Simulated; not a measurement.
# λ, α²F and ρ(T) of MnV in the B2 ordering

Wanted: the electron–phonon coupling λ, α²F(ω) and the phonon-limited resistivity of MnV in the B2 ordering, on meshes from cheap to dear.

Method: DFT PBEsol, scalar-relativistic, plane waves, PAW.

The structure was built from a prototype and need not be the compound's stable phase.

## Step 1: The starting structure

It takes space group Pm-3m (No. 221, cubic). Conventional cell: a = 2.961 Å, b = 2.961 Å, c = 2.961 Å, α = 90.00°, β = 90.00°, γ = 90.00°. Nearest to Mn lie 8 V at 2.56 Å. Nearest to V lie 8 Mn at 2.56 Å. Farther neighbours are not listed.

## Step 2: Rough relaxation

The start is far from rest, so a relaxation with loose thresholds does the first part.

Contents of input.yaml:

```yaml
crystal:
  lattice:
    - [2.96142, 0.0, 0.0]
    - [0.0, 2.96142, 0.0]
    - [0.0, 0.0, 2.96142]
  atoms:
    - { symbol: Mn, position: [0.0, 0.0, 0.0] }
    - { symbol: V, position: [0.5, 0.5, 0.5] }
kpoints:
  mp_grid: { grid: [6, 6, 6] }
hamiltonian:
  xc: pbesol
scf:
  occupations: { method: gaussian, width: 0.1 }
output:
  forces: true
  stress: true
  eigenvalues: true
relax:
  adjacent_minimum: "off"
  f_tol: 0.05
  max_steps: 80
  cell: { stress_tol: 0.5 }
```

On the command line:

```sh
> dft run input.yaml --threads 4 --pin off --max-ram 8192MiB --backend cpu --events-out ev --progress --plain --runs-dir out
```

Numbers of over 12 decimals in the logs are rounded to 6 here.

The log of the run:

```text
The last accepted step is kept in <dir> (removed where the run ends without a failure and the disk answers)
Engine: dft, aarch64-unknown-linux-gnu
Pseudopotentials: kind: paw
Pseudopotential: Mn, paw, valence charge 15, recommended cutoff 420 eV (normal), Mn.paw
Pseudopotential: V, paw, valence charge 13, recommended cutoff 420 eV (normal), V.paw
Functional definition: PBEsol
  exchange = pbesol_x
  correlation = pbesol_c
Crystal: 2 atoms, lattice volume = 25.972 Å³
Basis set: ecut = 420 eV, 485 PW (Γ), exchange–correlation on 40×40×40 points (8 copies of the dense FFT grid, shifted against one another)
Bands: 18, of which v1, the nominal top of the filled ones, is band 14 counted from 1 (13 counted from 0)
Symmetry: 48 space group operations
Space group: Pm-3m (ITA 221), of the structure as read, at distance tolerance 3.0e-5 Å
k-points: 20 of 216
Non-local potential: Mn, projectors of the file, l = 0: 3, l = 1: 2, l = 2: 3, l = 3: 1
Non-local potential: V, projectors of the file, l = 0: 3, l = 1: 2, l = 2: 3, l = 3: 1
PAW form: soft (Blöchl's): semilocal exchange-correlation on the pseudo side does not see the compensation charge
PAW frozen core: Mn, regenerated for the run's functional, and the local potential with it (the file was generated under x = pbe(κ = 0.804, μ = 0.219515), c = pbe(β = 0.066725))
PAW frozen core: V, regenerated for the run's functional, and the local potential with it (the file was generated under x = pbe(κ = 0.804, μ = 0.219515), c = pbe(β = 0.066725))
PAW one-centre angular grid: Mn, 590 points (default); XC on 64 Gauss nodes
PAW one-centre angular grid: V, 590 points (default); XC on 64 Gauss nodes
Initial density: superposition of atomic densities (neutral atoms: chi_scale 0, normalization atom), corrected by the library's trained network
Initial wavefunctions: pseudopotential atomic-orbital guess
Functional: x = pbesol(κ = 0.804, μ = 0.123457), c = pbesol(β = 0.046)
SCF iter   1: F=—  HF=-6754.419507 eV  |F-HF|=—  |Δ(HF+E_count)|=         —  Δρ=1.54e-2  dr2=4.15e-2  ethr=1.77e-3  ⟨swp⟩=3.3  Hψ=1273  notcnv=0
preconditioner: auto → none  [insulator: Δε(μ)=0.312 eV  Ē_g=3.363 eV  σ=0.100 eV  W_gap=0.97  n_scr=6 (ndim 8)  ℏωp=25.2 eV  f_vac=0.000  D(μ)=0.13/eV (n_scr^D=0)  ε∞_Penn≈57.3]
SCF iter   2: F=—  HF=-6754.411966 eV  |F-HF|=—  |Δ(HF+E_count)|=   7.54e-3  Δρ=5.59e-3  dr2=5.00e-3  ethr=1.48e-4  ⟨swp⟩=2.8  Hψ=839  notcnv=0  defer=1
SCF iter   3: F=—  HF=-6754.410406 eV  |F-HF|=—  |Δ(HF+E_count)|=   1.56e-3  Δρ=1.65e-3  dr2=2.03e-4  ethr=1.79e-5  ⟨swp⟩=3.0  Hψ=715  notcnv=0  defer=1
SCF iter   4: F=—  HF=-6754.410398 eV  |F-HF|=—  |Δ(HF+E_count)|=   8.41e-6  Δρ=1.24e-4  dr2=9.57e-7  ethr=7.24e-7  ⟨swp⟩=1.1  Hψ=361  notcnv=0  defer=1
SCF iter   5: F=—  HF=-6754.410507 eV  |F-HF|=—  |Δ(HF+E_count)|=   1.09e-4  Δρ=1.41e-5  dr2=2.32e-8  ethr=3.57e-10  ⟨swp⟩=3.3  Hψ=1445  notcnv=0
SCF iter   6: F=-6754.410507 eV  HF=-6754.410507 eV  |F-HF|=1.02e-9  |Δ(HF+E_count)|=  6.86e-10  Δρ=2.30e-6  dr2=1.24e-9  ethr=8.29e-11  ⟨swp⟩=2.0  Hψ=1109  notcnv=0
SCF 1 converged in 6 iterations: F = -6754.410507 eV  dr2 = 1.24e-9
  greatest PAW one-centre occupation: 1.000 electrons in one spin orbital (limit 2), on the Mn atom at site 0 (counted from 0), in its partial waves of l = 0
relax step   1: F+E_penalty+E_count = -6754.41050651 eV  Δ(F+E_penalty+E_count) = +0.000e0 eV  max|allowed force component| = 6.232e-29 eV/Å  Δτ_max = 0.0000 Å  P = -25.823 GPa  Ω = 25.972 Å³  (6 SCF iters, dr2 threshold 1.00e-7 eV, accepted)
Crystal: 2 atoms, lattice volume = 22.643 Å³
Basis set: ecut = 420 eV, 461 PW (Γ), exchange–correlation on 40×40×40 points (8 copies of the dense FFT grid, shifted against one another)
Initial density: handed on by an earlier stage of this run
Initial wavefunctions: those handed on with the density
iter 1 solved again at ethr=3.08e-4 eV; its pass at ethr=3.10e-3 eV (dr2=8.63e-2 eV) is discarded
SCF iter   1: F=—  HF=-6754.707698 eV  |F-HF|=—  |Δ(HF+E_count)|=         —  Δρ=2.26e-2  dr2=8.60e-2  ethr=3.08e-4  ⟨swp⟩=1.0  Hψ=2026  notcnv=0
preconditioner: auto → none  [insulator: Δε(μ)=0.290 eV  Ē_g=3.952 eV  σ=0.100 eV  W_gap=0.96  n_scr=6 (ndim 8)  ℏωp=27.0 eV  f_vac=0.000  D(μ)=0.17/eV (n_scr^D=0)  ε∞_Penn≈47.8]
SCF iter   2: F=—  HF=-6754.689946 eV  |F-HF|=—  |Δ(HF+E_count)|=   1.78e-2  Δρ=8.25e-3  dr2=7.41e-3  ethr=3.07e-4  ⟨swp⟩=3.0  Hψ=718  notcnv=0
SCF iter   3: F=—  HF=-6754.688356 eV  |F-HF|=—  |Δ(HF+E_count)|=   1.59e-3  Δρ=2.39e-3  dr2=4.41e-4  ethr=2.65e-5  ⟨swp⟩=3.0  Hψ=738  notcnv=0
SCF iter   4: F=—  HF=-6754.688878 eV  |F-HF|=—  |Δ(HF+E_count)|=   5.22e-4  Δρ=8.41e-4  dr2=1.15e-4  ethr=1.58e-6  ⟨swp⟩=2.0  Hψ=667  notcnv=0
SCF iter   5: F=—  HF=-6754.688913 eV  |F-HF|=—  |Δ(HF+E_count)|=   3.51e-5  Δρ=9.68e-5  dr2=1.87e-6  ethr=4.12e-7  ⟨swp⟩=2.0  Hψ=466  notcnv=0
SCF iter   6: F=-6754.688913 eV  HF=-6754.688913 eV  |F-HF|=3.35e-8  |Δ(HF+E_count)|=   2.51e-7  Δρ=1.25e-5  dr2=3.41e-8  ethr=7.14e-10  ⟨swp⟩=5.1  Hψ=1601  notcnv=0
SCF 2 converged in 6 iterations: F = -6754.688913 eV  dr2 = 3.41e-8
relax step   2: F+E_penalty+E_count = -6754.68891318 eV  Δ(F+E_penalty+E_count) = -2.784e-1 eV  max|allowed force component| = 1.026e-29 eV/Å  Δτ_max = 0.0000 Å  P = +2.733 GPa  Ω = 22.643 Å³  energy of the carried Pulay correction = +1.189e-3 eV  (6 SCF iters, dr2 threshold 2.00e-7 eV, accepted)
Crystal: 2 atoms, lattice volume = 22.924 Å³
iter 1 solved again at ethr=2.38e-6 eV; its pass at ethr=3.10e-3 eV (dr2=6.67e-4 eV) is discarded
SCF iter   1: F=—  HF=-6754.690736 eV  |F-HF|=—  |Δ(HF+E_count)|=         —  Δρ=2.07e-3  dr2=7.48e-4  ethr=2.38e-6  ⟨swp⟩=2.4  Hψ=1934  notcnv=0
preconditioner: auto → none  [insulator: Δε(μ)=0.190 eV  Ē_g=3.810 eV  σ=0.100 eV  W_gap=0.82  n_scr=6 (ndim 8)  ℏωp=26.9 eV  f_vac=0.000  D(μ)=0.58/eV (n_scr^D=0)  ε∞_Penn≈50.7]
SCF iter   2: F=—  HF=-6754.690614 eV  |F-HF|=—  |Δ(HF+E_count)|=   1.23e-4  Δρ=6.07e-4  dr2=3.32e-5  ethr=2.38e-6  ⟨swp⟩=2.6  Hψ=594  notcnv=0
SCF iter   3: F=—  HF=-6754.690642 eV  |F-HF|=—  |Δ(HF+E_count)|=   2.83e-5  Δρ=2.07e-4  dr2=2.79e-6  ethr=1.19e-7  ⟨swp⟩=2.1  Hψ=550  notcnv=0
SCF iter   4: F=—  HF=-6754.690648 eV  |F-HF|=—  |Δ(HF+E_count)|=   5.34e-6  Δρ=7.10e-5  dr2=7.86e-7  ethr=9.97e-9  ⟨swp⟩=2.0  Hψ=640  notcnv=0
iter 5 did not close the SCF: its close was put off for the readings that it lacked (scf_convergence_deferred on its scf_iter line)
SCF iter   5: F=-6754.690648 eV  HF=-6754.690648 eV  |F-HF|=4.65e-9  |Δ(HF+E_count)|=   1.65e-7  Δρ=6.51e-6  dr2=5.64e-9  ethr=2.81e-9  ⟨swp⟩=2.2  Hψ=455  notcnv=0
SCF iter   6: F=-6754.690648 eV  HF=-6754.690648 eV  |F-HF|=3.18e-11  |Δ(HF+E_count)|=  2.28e-10  Δρ=4.15e-7  dr2=3.00e-11  ethr=2.02e-11  ⟨swp⟩=2.1  Hψ=1089  notcnv=0
SCF 3 converged in 6 iterations: F = -6754.690648 eV  dr2 = 3.00e-11
relax step   3: F+E_penalty+E_count = -6754.69064767 eV  Δ(F+E_penalty+E_count) = -1.734e-3 eV  max|allowed force component| = 2.136e-30 eV/Å  Δτ_max = 0.0000 Å  P = -0.599 GPa  Ω = 22.924 Å³  energy of the carried Pulay correction = +1.082e-3 eV  (6 SCF iters, dr2 threshold 2.00e-7 eV, accepted)
[...]
relax step   4: F+E_penalty+E_count = -6754.69076390 eV  Δ(F+E_penalty+E_count) = -1.162e-4 eV  max|allowed force component| = 3.090e-30 eV/Å  Δτ_max = 0.0000 Å  P = -0.009 GPa  Ω = 22.873 Å³  energy of the carried Pulay correction = +1.102e-3 eV  (6 SCF iters, dr2 threshold 2.00e-7 eV, accepted)
Initial wavefunctions: pseudopotential atomic-orbital guess (no wavefunctions were taken with the density)
iter 1 solved again at ethr=3.15e-9 eV; its pass at ethr=3.10e-3 eV (dr2=8.82e-7 eV) is discarded
SCF iter   1: F=—  HF=-6754.689818 eV  |F-HF|=—  |Δ(HF+E_count)|=         —  Δρ=1.73e-4  dr2=7.96e-7  ethr=3.15e-9  ⟨swp⟩=3.1  Hψ=2473  notcnv=0
preconditioner: auto → none  [insulator: Δε(μ)=0.196 eV  Ē_g=3.826 eV  σ=0.100 eV  W_gap=0.83  n_scr=6 (ndim 8)  ℏωp=26.9 eV  f_vac=0.000  D(μ)=0.55/eV (n_scr^D=0)  ε∞_Penn≈50.4]
SCF iter   2: F=—  HF=-6754.689854 eV  |F-HF|=—  |Δ(HF+E_count)|=   3.57e-5  Δρ=9.36e-5  dr2=4.66e-7  ethr=2.84e-9  ⟨swp⟩=2.0  Hψ=619  notcnv=0
SCF iter   3: F=—  HF=-6754.689854 eV  |F-HF|=—  |Δ(HF+E_count)|=   3.23e-7  Δρ=4.67e-5  dr2=3.33e-7  ethr=1.67e-9  ⟨swp⟩=2.0  Hψ=479  notcnv=0
iter 4 did not close the SCF: its close was put off for the readings that it lacked (scf_convergence_deferred on its scf_iter line)
SCF iter   4: F=-6754.689854 eV  HF=-6754.689854 eV  |F-HF|=7.48e-10  |Δ(HF+E_count)|=   9.40e-8  Δρ=4.80e-6  dr2=1.41e-9  ethr=1.19e-9  ⟨swp⟩=3.0  Hψ=651  notcnv=0
iter 5 did not close the SCF: its close was put off for the readings that it lacked (scf_convergence_deferred on its scf_iter line)
SCF iter   5: F=-6754.689854 eV  HF=-6754.689854 eV  |F-HF|=3.64e-12  |Δ(HF+E_count)|=  8.51e-10  Δρ=5.31e-7  dr2=2.15e-11  ethr=5.03e-12  ⟨swp⟩=1.3  Hψ=401  notcnv=0
SCF iter   6: F=-6754.689854 eV  HF=-6754.689854 eV  |F-HF|=9.09e-13  |Δ(HF+E_count)|=  9.09e-12  Δρ=3.32e-8  dr2=1.67e-13  ethr=1.00e-12  ⟨swp⟩=2.0  Hψ=988  notcnv=0
SCF 5 converged in 6 iterations: F = -6754.689854 eV  dr2 = 1.67e-13
relax step   5: F+E_penalty+E_count = -6754.68985410 eV  Δ(F+E_penalty+E_count) = +9.098e-4 eV  max|allowed force component| = 2.104e-30 eV/Å  Δτ_max = 0.0000 Å  P = -0.012 GPa  Ω = 22.873 Å³  stress off target by 1.17e-2 GPa  SCF on the basis re-selected at this cell (its energy is not comparable with the rows above)  (6 SCF iters)
basis re-selected at this cell: Δ(F+E_penalty+E_count) = +9.098e-4 eV, ΔP = -0.002 GPa vs the last step (what re-selecting the basis moved, of the pressure what is left beyond the Pulay correction that the steps carried, after the strain that the cell walked since its last selection, with what the two solves' SCF thresholds leave and, on support functions, any second-order correction that the steps lacked; it is no m [...]
SCF converged after 6 iterations
Free energy (F): -6754.689854 eV
Harris-Foulkes:  -6754.689854 eV  (|F-HF|=9.09e-13)
Internal energy: -6754.687116 eV  (E = F + TS)
E sigma→0 (E₀):  -6754.688485 eV
Entropy (-TS):   -0.002738 eV (-1.369 meV/atom)
Fermi energy:    19.610944 eV
--- Per-component energies (eV) ---
  E_band       = -281.378604
  E_kinetic    = 647.834224
  E_local      = -2417.269733  (includes V_loc(G=0)·N_el)
  E_nonlocal   = 191.872223
  E_hartree    = 1049.649060
  E_xc         = -246.088677
  E_vxc        = -314.934210  (∫ρ·V_xc dr)
  E_paw        = -2352.347585  (= ΣΔE_a)
  E_vpaw       = -488.179475  (= ΣTr[D̂ρ^β])
  E_aug_tail   = 0.000232  (compensation charges beyond the density's cutoff)
  E_ewald      = -3628.656191
  E_core_change = 0.319329  (= ΣΔE_core)
  E_smearing   = -0.002738  (= −TS)
  E_closure    = -0.000000  (closes the sum)
  Σ components = -6754.689854   (vs F -6754.689854, Δ=0.00e0)
--- Forces (eV/Å), atoms counted from 1 ---
  atom   1  Mn    -0.00000000     0.00000000    -0.00000000
  atom   2  V     -0.00000000    -0.00000000     0.00000000
  max |Σ_I F_I| component: 4.34e-30 eV/Å
--- Stress (GPa, compression-positive) ---
       -0.011716      -0.000000      -0.000000
       -0.000000      -0.011716       0.000000
       -0.000000       0.000000      -0.011716
  P = ⅓ Tr σ = -0.0117 GPa (-0.117 kbar)
--- Band table (eV; the first three rows and the last of 20) ---
  k-point 0: bands = [... 10 lower, 15.2106, 18.6700, 18.6700, 18.6700, 20.8467, 20.8467, 22.4326, 22.4326]
  k-point 1: bands = [... 10 lower, 15.5482, 18.6454, 18.6454, 18.8597, 20.4170, 21.0061, 21.6875, 21.6875]
  k-point 2: bands = [... 10 lower, 16.4222, 18.6892, 18.6892, 19.2922, 19.3503, 20.4301, 20.4301, 21.3313]
  k-point 19: bands = [... 10 lower, 17.2915, 17.2938, 17.2938, 17.2938, 20.4502, 20.4502, 22.1837, 22.1837]
--- Relaxed structure (4 steps of the walk, 4 accepted, 1 SCFs on fresh bases) ---
  F+E_penalty+E_count = -6754.68985410 eV   max|allowed force component| = 2.104e-30 eV/Å   (the final SCF, on the basis selected at the relaxed cell)
  cell:  # Å, volume = 22.8733 Å³
    - [2.838634, 0, 0]
    - [0, 2.838634, 0]
    - [0, 0, 2.838634]
  atoms:
    - { symbol: Mn, position: [0, 0, 0] }
    - { symbol: V, position: [0.5, 0.5, 0.5] }
```

It took 2.3 s on 4 threads of Arm Neoverse V1, shared host; peak memory 0.3 GiB; 5.7 s of CPU time.

Step by step:

```csv
step,energy less that of the first step (eV),largest force component (eV/Å),pressure (GPa),volume (Å³)
1,0.0000,0.0000,-25.82,25.97
2,-0.2784,0.0000,2.73,22.64
3,-0.2801,0.0000,-0.60,22.92
4,-0.2803,0.0000,-0.01,22.87
5*,-0.2793,0.0000,-0.01,22.87
```

Relaxation steps marked * repeat the geometry before them on a plane-wave basis chosen anew for their cell, so energy and pressure can jump there.

The run keeps the 48 symmetry operations that it works with, so distortions that break them were not tested.

```csv
"conventional cell, symmetrised",before,after,change
a (Å),2.961,2.839,-4.1 %
b (Å),2.961,2.839,-4.1 %
c (Å),2.961,2.839,-4.1 %
volume (Å³/atom),12.99,11.44,-11.9 %
```

Final coordinates:

```xyz
2
Lattice="2.8386 0.0000 0.0000 0.0000 2.8386 0.0000 0.0000 0.0000 2.8386" Properties=species:S:1:pos:R:3 pbc="T T T"
Mn    0.0000    0.0000    0.0000
V     1.4193    1.4193    1.4193
```

Numbers from this step:

- pressure: -0.01172 GPa
- volume per atom: 11.44 Å³
- metallic on mesh: yes
- gap on the k-mesh: 0 eV

The largest force is now zero by symmetry and the largest stress component 0.012 GPa.

## Step 3: Relaxing cell and atoms

Lattice constant and positions set the bands and the force constants, so the cell is relaxed first.

input.yaml, the sections that differ from step 2:

```yaml
crystal:
  lattice:
    - [2.8386343466, 0.0, 0.0]
    - [0.0, 2.8386343466, 0.0]
    - [0.0, 0.0, 2.8386343466]
  atoms:
    - { symbol: Mn, position: [0.0, 0.0, 0.0] }
    - { symbol: V, position: [0.5, 0.5, 0.5] }
kpoints:
  mp_grid: { grid: [10, 10, 10] }
relax:
  adjacent_minimum: "off"
  f_tol: 0.005
  max_steps: 80
  cell: { stress_tol: 0.05 }
# hamiltonian, scf, output: as in step 2
```

The log of the run:

```text
[the first part of the log is left out]
  E_xc         = -246.117639
  E_vxc        = -314.974707  (∫ρ·V_xc dr)
  E_paw        = -2352.698766  (= ΣΔE_a)
  E_vpaw       = -488.803971  (= ΣTr[D̂ρ^β])
  E_aug_tail   = 0.000282  (compensation charges beyond the density's cutoff)
  E_ewald      = -3631.345654
  E_core_change = 0.319329  (= ΣΔE_core)
  E_smearing   = -0.003859  (= −TS)
  E_closure    = -0.000000  (closes the sum)
  Σ components = -6754.688768   (vs F -6754.688768, Δ=0.00e0)
[...]
--- Stress (GPa, compression-positive) ---
       -0.000015      -0.000000      -0.000000
       -0.000000      -0.000015       0.000000
       -0.000000       0.000000      -0.000015
  P = ⅓ Tr σ = -0.0000 GPa (-0.000 kbar)
--- Band table (eV; the first three rows and the last of 56) ---
[...]
--- Relaxed structure (3 steps of the walk, 3 accepted, 1 SCFs on fresh bases) ---
[...]
cell:  # Å, volume = 22.8225 Å³
    - [2.836532, 0, 0]
    - [0, 2.836532, 0]
    - [0, 0, 2.836532]
  atoms:
    - { symbol: Mn, position: [0, 0, 0] }
    - { symbol: V, position: [0.5, 0.5, 0.5] }
```

Elapsed: 2.9 s, on 4 threads; peak memory 0.33 GiB.

Little changed from the start: no atom moved by 0.005 Å and no cell edge by 0.1 %.

This step gave:

```yaml
pressure: -1.52e-5 GPa
volume_per_atom: 11.41 Å³
```

The largest force is now zero by symmetry and the largest stress component 1.5e-5 GPa, small enough for phonons.

[end of part 1 of 3]

[Logs are printed without paths, hosts, clocks, repeated set-up lines and the standing remarks that a program may print on its own settings, such as how far it seeks lower states.]

[Hosts, paths, dates, database ids (printed as entryN), source tags and the programs' standing remarks are cut or masked in the printed files.]
